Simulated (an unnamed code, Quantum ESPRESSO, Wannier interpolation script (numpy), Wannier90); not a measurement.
# Turning the moments of free-standing triangular Fe monolayer, spacing 2.52 A

Aim: see how the Hall vector of free-standing triangular Fe monolayer, spacing 2.52 A follows the direction of the moments.

Method: PBEsol, plane waves, spinors with spin–orbit coupling; Wannier interpolation on the unnamed code's states.

### Step 1. Starting point

The cell holds 1 atom: 1 Fe. Its edges and angles: a = 2.520 Å, b = 2.520 Å, c = 14.000 Å, α = 90.0°, β = 90.0°, γ = 120.0°. model lattice. Vacuum lies along c.

 

### Step 2. SCF on spinors, the unnamed code

Anomalous and spin Hall currents need spin–orbit coupling here, so the states are spinors from the start. The run fixes the density and the energy scale for the windows of the Wannier step. With the coupling on, the direction of the moments lowers the symmetry and decides which components may be finite. A path through the zone is solved too, as a test for the model.

Starting order: parallel moments, majority spin along (0.00, 0.00, 1.00).

input.yaml reads:

```yaml
crystal:
  lattice:
    - [2.52, 0.0, 0.0]
    - [-1.26, 2.182384, 0.0]
    - [0.0, 0.0, 14.0]
  atoms:
    - { symbol: Fe, position: [0.0, 0.0, 0.5], spin: 2.8, spin_axis: [0.0, 0.0, 1.0] }
kpoints:
  mp_grid: { grid: [9, 9, 1] }
  band_path:
    path:
      - [0.0, 0.0, 0.0]
      - [0.5000000015, -2.0e-09, 0.0]
      - [0.3333333343, 0.3333333303, 0.0]
      - [0.0, 0.0, 0.0]
    npoints: 15
scf:
  occupations: { method: fermi_dirac, width: 0.05 }
  n_extra_bands: 12
  max_iter: 120
hamiltonian:
  xc: pbesol
  pseudopotentials: { kind: nc_fr }
magnetization:
  noncollinear: true
  spin_orbit: true
basis:
  ecutwfc: 980.0
output:
  write_bands: true
  eigenvalues: true
checkpoint:
  write: ck
```

Command:

```
$ dft run input.yaml --threads 2 --pin off --max-ram 6144MiB --backend cpu --events-out ev --progress --plain --runs-dir out
```

Numbers of over 12 decimals in the logs are rounded to 6 here.

Log:

```text
Warning: basis.ecutwfc = 980 eV is below the records' recommended 1224.512381 eV, and the density's cutoff is lower with it unless basis.ecutrho_ratio is high enough to keep the records' density cutoff: compare with a run at a higher cutoff
scf.n_extra_bands = 12 over 16 filled bands (N_el = 16.0): the run solves 28 bands
Engine: dft, aarch64-unknown-linux-gnu
Pseudopotentials: kind: nc_fr
[...]
k-point 0: bands = [... 12 lower, -3.3398, -2.4168, -2.3465, -1.3532, -1.0641, -0.7814, -0.7587, -0.6703, ... 8 higher]
  k-point 1: bands = [... 12 lower, -3.1876, -2.9112, -2.4196, -1.1840, -0.9781, -0.9306, -0.4896, -0.2745, ... 8 higher]
  k-point 2: bands = [... 12 lower, -3.5929, -2.6508, -2.5236, -1.4062, -1.3513, -0.6781, 0.1298, 0.5261, ... 8 higher]
  k-point 11: bands = [... 12 lower, -3.1894, -1.6584, -1.6157, -1.1373, -1.0876, 0.4062, 5.5302, 5.5791, ... 8 higher]
[key lines of the parts left out:]
SCF converged after 14 iterations
Magnetization: |M| = 2.9210 μB,  M = (+0.0000, +0.0000, +2.9210) μB
Free energy (F): -3404.904162 eV
Fermi energy:    -1.086032 eV
```

It took 25 s on 2 threads of Arm Neoverse V2, shared host; peak memory 0.64 GiB; 50 s of CPU time.

Numbers from this step:

```
Fermi energy  : -1.086 eV
magnetization : 2.921 μB
```

The run ends ferromagnetic, in the typed pattern.

The cutoff lies under the one recommended for these potentials, to save time; total energies need not be converged at it.

### Step 3. The Wannier set

The dense sums are done on a tight-binding model made from this coarse mesh. The frozen window covers the Fermi energy, where the model has to be best; the outer window reaches high to give the trial orbitals states to project on.

Trial orbitals: Fe 4s, Fe 4p and Fe 3d (18 spinor functions). The windows are counted from the Fermi energy of the run before: outer to 38.0 eV above it, frozen to 3.0 eV.

input.yaml, the sections that differ from step 2:

```yaml
kpoints:
  mp_grid: { grid: [9, 9, 1] }
checkpoint:
  read: ck
  post_process_only: true
output:
  wannier:
    kmesh: [6, 6, 1]
    projections:
      - { species: Fe, l: s, shell: 4 }
      - { species: Fe, l: p, shell: 4 }
      - { species: Fe, l: d, shell: 3 }
    seedname: w
    disentanglement: { window: [-7.26, 36.91], frozen_window: [-7.26, 1.91] }
# crystal, scf, hamiltonian, magnetization, basis: as in step 2
```

Log:

```text
[...]
Fe: the file doesn't list 4p, so it is added from the neutral free atom
[...]
Crystal: 1 atoms, lattice volume = 76.995 Å³
Basis set: ecut = 980 eV, 5387 PW (Γ)
Bands: 28, of which v1, the nominal top of the filled ones, is band 16 counted from 1 (15 counted from 0)
Symmetry: 12 space group operations + 12 with time reversal
[...]
k-points: 12 of 81 (time reversal used)
[...]
--- Band table (eV; the first three rows and the last of 12) ---
  k-point 0: bands = [... 12 lower, -3.3398, -2.4168, -2.3465, -1.3532, -1.0641, -0.7814, -0.7587, -0.6703, ... 8 higher]
  k-point 1: bands = [... 12 lower, -3.1876, -2.9112, -2.4196, -1.1840, -0.9781, -0.9306, -0.4896, -0.2745, ... 8 higher]
  k-point 2: bands = [... 12 lower, -3.5929, -2.6508, -2.5236, -1.4062, -1.3513, -0.6781, 0.1298, 0.5261, ... 8 higher]
  k-point 11: bands = [... 12 lower, -3.1894, -1.6584, -1.6157, -1.1373, -1.0876, 0.4062, 5.5302, 5.5791, ... 8 higher]
[key lines of the parts left out:]
Magnetization: |M| = 2.9210 μB,  M = (+0.0000, +0.0000, +2.9210) μB
Free energy (F): -3404.904162 eV
Fermi energy:    -1.086032 eV
```

The job ended after 87 s (2 threads; peak memory 1.1 GiB).

The run wrote the overlaps, projections and energies for the next step.

### Step 4. Berry-phase sums

The Berry curvature peaks sharply where spin–orbit coupling splits states near the Fermi energy, so the sum is repeated on finer meshes, and a temperature smooths the occupation step.

A script picks the subspace from the projections, lowers the spread by a short descent, and takes spin and orbital operators from the orthonormalised projections. Pairs of states closer than 0.02 eV are damped in the spin and orbital sums (the key broadening serves the optics alone). Meshes are rounded to multiples of the Wannier mesh, and the results are averaged over the point group, which imposes its zeros and equalities. The tops of the windows are set anew from the energies on the Wannier mesh. The cell holds 14.0 Å along the normal, vacuum included. Logs give S/cm of that cell; tables and results give the sheet's conductance, and components with a current or field along the normal have no meaning. The axis is that of the majority spin, which the programs print as a positive magnetization.

berry.in reads:

```
seed = w
model = projections
fermi_energy = -1.08603
temperature = 300
threads = 2
electrons = 8
moments = -0.000 -0.000 2.767
meshes = 72 72 1  162 162 1  240 240 1
reduce_mesh = true
outer_window = -7.26 36.80
frozen_window = -7.26 1.91
subspace_iterations = 15
spread_steps = 150
start = atomic
broadening = 0.2
plane = -0.5 -0.5 -0.0  1 0 0  0 1 0
plane_points = 61
node_window = 0.2
node_mesh = 14
tight_binding_limit = true
bands_file = bands.tsv
path = 0 0 0  0.5 -2e-09 0  0.33333333 0.33333333 0  0 0 0
check_window = 1.5
```

Command:

```
$ python berry.py berry.in
```

Log:

```text
Wannier interpolation of Berry-phase quantities

 bands 104, functions 18, k-points 36 (6 6 1), neighbours 8
 states in the outer window: 79 to 95; frozen: 10 to 14
 subspace: Omega_I = 13.0053 A^2 after 15 iterations; least singular value of the projections 8.24e-02; spread descent 150 steps; share on the trial orbitals 0.9559
 total spread 17.1630 A^2
   n      centre (A)                     spread (A^2)
   1   -0.1675    0.1543    7.8048     1.2364
   2    0.0234    0.0144    6.1301     1.2628
   3   -0.1660    0.1526    6.1932     1.2368
   4    0.0232    0.0122    7.8719     1.2638
   5    0.5933    0.0982    7.0033     1.3041
   6   -0.6000    0.0875    6.9970     1.2582
[...]
sums are averaged over 24 operations of the point group (12 with time reversal)
 Fermi level of the model for 8 electrons at 300 K: -1.1079 eV (-22 meV from the typed one)

 bands on the path within 1.5 eV of the Fermi level: miss against the run's own, r.m.s. 28.1 meV, largest 235 meV (480 levels)
 model ready after 4 s

 anomalous Hall conductivity at the Fermi level (S/cm)
   mesh            T = 0: yz          zx          xy    |  T: yz          zx          xy       seconds   points summed
   72   72    1          0.0         0.0      -317.0  |         0.0         0.0      -308.8       1.3      5184
  162  162    1          0.0         0.0      -417.4  |         0.0         0.0      -314.4       0.7      2700
  240  240    1          0.0         0.0      -413.0  |         0.0         0.0      -301.7       1.3      5544
 mesh 72 72 1: spin Hall z:xy x:yz y:zx    -117.9      -4.7       2.6; orbital     529.1    -338.7     -94.7; Nernst   0.000   0.000   0.651
 mesh 162 162 1: spin Hall z:xy x:yz y:zx    -127.8      -4.7       3.1; orbital     527.9    -338.8     -91.1; Nernst   0.000   0.000   0.322
 mesh 240 240 1: spin Hall z:xy x:yz y:zx    -126.0      -4.8       3.1; orbital     528.4    -339.4     -91.3; Nernst   0.000   0.000   0.137
 without the off-diagonal position elements, mesh 162 162 1, at T:         0.0         0.0      -306.6
 largest part removed by the averaging on the shifted mesh 72 72 1 (noise of model and mesh): ahc 0, shc 0, ohc 13

 at the Fermi level, T = 300 K: states below 8.000, density of states 1.227 /eV a cell
 anomalous Nernst conductivity yz zx xy (A/(m K)):     0.000     0.000     0.137
 plasma energies xx yy zz (eV):    3.918    3.918    0.000
 spin moment of the model (muB):    0.000    0.000    2.918
 orbital moment about the atoms (muB):   0.0000   0.0000   0.0765
 spin Hall conductivity ((hbar/e) S/cm); rows current, columns field
   x         0.0        0.0        0.0
             0.0        0.0       -4.8
             0.0       -3.1        0.0
   y         0.0        0.0        4.8
             0.0        0.0        0.0
             3.1        0.0        0.0
   z         0.0     -126.0        0.0
           126.0        0.0        0.0
             0.0        0.0        0.0
 orbital (atom-centred) Hall conductivity ((hbar/e) S/cm); rows current, columns field
   x         0.0        0.0        0.0
             0.0        0.0     -339.4
             0.0       91.3        0.0
   y         0.0        0.0      339.4
             0.0        0.0        0.0
           -91.3        0.0        0.0
   z         0.0      528.4        0.0
          -528.4        0.0        0.0
             0.0        0.0        0.0
[...]
curvature map on 61 x 61 points: largest |Omega| x y z (A^2)        0.3        0.2     3249.0

 touching points of neighbouring bands within 0.2 eV: 7 found (0 s; the search isn't exhaustive)
    k (fractional)              lower band  E-EF (eV)  Chern number
   0.1452  -0.0956   0.0000        9       0.126 line or unresolved
   0.1683  -0.0159   0.0000        8      -0.046 line or unresolved
  -0.0070   0.1651   0.0000        8      -0.051 line or unresolved
  -0.1453   0.0502   0.0000        9       0.126 line or unresolved
  -0.0216  -0.1072   0.0000        9       0.162 line or unresolved
   0.0863  -0.1694   0.0000        8       0.036 line or unresolved
  -0.1631   0.0037   0.0000        8      -0.048 line or unresolved

 done after 8 s
```

Run time: 8.8 s. Hardware: 2 threads; peak memory 0.28 GiB; 13 s of CPU time.

Counting electrons on the dense mesh moves the Fermi energy by -22 meV from the typed one; the mesh and smearing of the self-consistent run and the miss of the model all enter. All sums of the script use the moved value.

The model follows the run's bands within 1.5 eV of the Fermi energy to 28 meV r.m.s. and 235 meV at worst, inside the 50 and 400 meV that were set as limits.

On the meshes from coarse to fine the Hall conductance at 300 K reads -1.116, -1.136 and -1.090 e²/h. The last step changes it by about 4 %.

On the meshes from coarse to fine the spin Hall component z:xy at 300 K reads -0.426, -0.462 and -0.455 (hbar/e) e²/h. The last step changes it by about 1 %, so at the Fermi energy the sum has settled for this model.

T = 300 K, mesh [240, 240, 1]. Table of anomalous Hall conductivity, xy by shift of the Fermi energy, zero at the neutral filling:

```tsv
shift of the Fermi energy (eV)	anomalous Hall conductivity, xy (e²/h)
-1.50	-0.203
-1.40	-0.227
-1.35	-0.691
-1.25	-0.458
-1.20	-0.311
-1.10	-0.412
-1.00	-0.886
-0.95	-1.55
-0.85	-2.16
-0.75	-2.27
-0.70	-2.03
-0.60	-0.734
-0.55	-0.321
-0.45	-0.283
-0.35	-0.272
-0.30	-0.283
-0.20	-0.322
-0.10	-0.518
-0.05	-0.826
0.00	-1.09
0.05	-0.894
0.10	-0.696
0.20	-0.581
0.30	-1.00
0.35	-1.03
0.45	-0.864
0.55	-0.519
0.60	-0.595
0.70	-0.547
0.75	-0.315
0.85	-0.188
0.95	-0.204
1.00	-0.327
1.10	-0.409
1.20	-0.3
1.25	-0.293
1.35	-0.423
1.40	-0.199
1.50	-0.046
```

T = 300 K, mesh [240, 240, 1]. Table of spin Hall conductivity, z:xy by shift of the Fermi energy, zero at the neutral filling:

shift of the Fermi energy (eV), spin Hall conductivity, z:xy ((hbar/e) e²/h) and a bar from the least value:
```
    -1.50      0.139 #################
    -1.40      0.249 #####################
    -1.30      0.281 ######################
    -1.20      0.057 ###############
    -1.10      0.030 ##############
    -1.00     -0.066 ###########
    -0.90     -0.361 ###
    -0.80      0.568 ##############################
    -0.65      0.533 #############################
    -0.55      0.503 ############################
    -0.45      0.257 #####################
    -0.35      0.081 ################
    -0.25      0.017 ##############
    -0.15     -0.055 ############
    -0.05     -0.296 #####
     0.00     -0.455 
     0.05     -0.408 #
     0.15     -0.177 ########
     0.25     -0.168 ########
     0.35     -0.400 ##
     0.45     -0.351 ###
     0.55     -0.132 #########
     0.65      0.045 ###############
     0.80     -0.029 ############
     0.90     -0.031 ############
     1.00     -0.035 ############
     1.10     -0.050 ############
     1.20     -0.080 ###########
     1.30     -0.139 #########
     1.40     -0.112 ##########
     1.50     -0.012 #############
```

### Step 5. Self-consistent run, the unnamed code

The moments are set along another axis, and the chain is run anew.

Starting order: parallel moments, majority spin along (1.00, 0.00, 0.00).

input.yaml, the sections that differ from step 3:

```yaml
crystal:
  lattice:
    - [2.52, 0.0, 0.0]
    - [-1.26, 2.182384, 0.0]
    - [0.0, 0.0, 14.0]
  atoms:
    - { symbol: Fe, position: [0.0, 0.0, 0.5], spin: 2.8, spin_axis: [1.0, 0.0, 0.0] }
kpoints:
  mp_grid: { grid: [9, 9, 1] }
  band_path:
    path:
      - [0.0, 0.0, 0.0]
      - [0.5000000015, -2.0e-09, 0.0]
      - [0.3333333343, 0.3333333303, 0.0]
      - [0.0, 0.0, 0.0]
    npoints: 15
output:
  write_bands: true
  eigenvalues: true
checkpoint:
  write: ck
# scf, hamiltonian, magnetization, basis: as in step 3
```

Command:

```
$ dft run input.yaml --threads 2 --pin off --max-ram 6144MiB --backend cpu --events-out ev --progress --plain --runs-dir out
```

Log:

```text
[...]
Crystal: 1 atoms, lattice volume = 76.995 Å³
Basis set: ecut = 980 eV, 5387 PW (Γ)
Bands: 28, of which v1, the nominal top of the filled ones, is band 16 counted from 1 (15 counted from 0)
Symmetry: 4 space group operations + 4 with time reversal
[...]
k-points: 25 of 81
Projection manifold: j_resolved (fully-relativistic pseudo-atomic orbitals)
[...]
k-point 0: bands = [... 12 lower, -3.4039, -2.3812, -2.3758, -1.3568, -1.0642, -0.7588, -0.7266, -0.7266, ... 8 higher]
  k-point 1: bands = [... 12 lower, -3.2020, -2.9043, -2.4208, -1.1870, -0.9807, -0.9186, -0.4979, -0.2755, ... 8 higher]
  k-point 2: bands = [... 12 lower, -3.5799, -2.6657, -2.5175, -1.4086, -1.3465, -0.6771, 0.1250, 0.5278, ... 8 higher]
  k-point 24: bands = [... 12 lower, -2.9814, -2.3275, -1.9711, -1.6790, -0.1095, 0.0022, 0.0802, 2.1010, ... 8 higher]
[key lines of the parts left out:]
SCF converged after 14 iterations
Magnetization: |M| = 2.9215 μB,  M = (+2.9215, +0.0000, -0.0000) μB
Free energy (F): -3404.903500 eV
Fermi energy:    -1.086233 eV
```

Run time: 35 s. Hardware: 2 threads; peak memory 0.73 GiB; 70 s of CPU time.

This step gave:

```yaml
fermi_energy: -1.086 eV
magnetization: 2.921 μB
```

The run ends ferromagnetic, in the typed pattern.

(Continued in part 2 of 2.)

[Logs and program files are shortened in this print: banners, set-up blocks, solver, clock and traceback lines can be left out without a mark of their own.]

[Logs are printed without paths, hosts, clocks, repeated set-up lines and the standing remarks that a program may print on its own settings, such as how far it seeks lower states.]

[Hosts, paths, dates, database ids (printed as entryN), source tags and the programs' standing remarks are cut or masked in the printed files.]

[Where a cell is said to come from a database of computed structures, the database is the Materials Project.]

[Lattice constants of own cells that a recipe calls measured were typed without a cited source.]

[This study's Quantum ESPRESSO runs used version 7.5.]
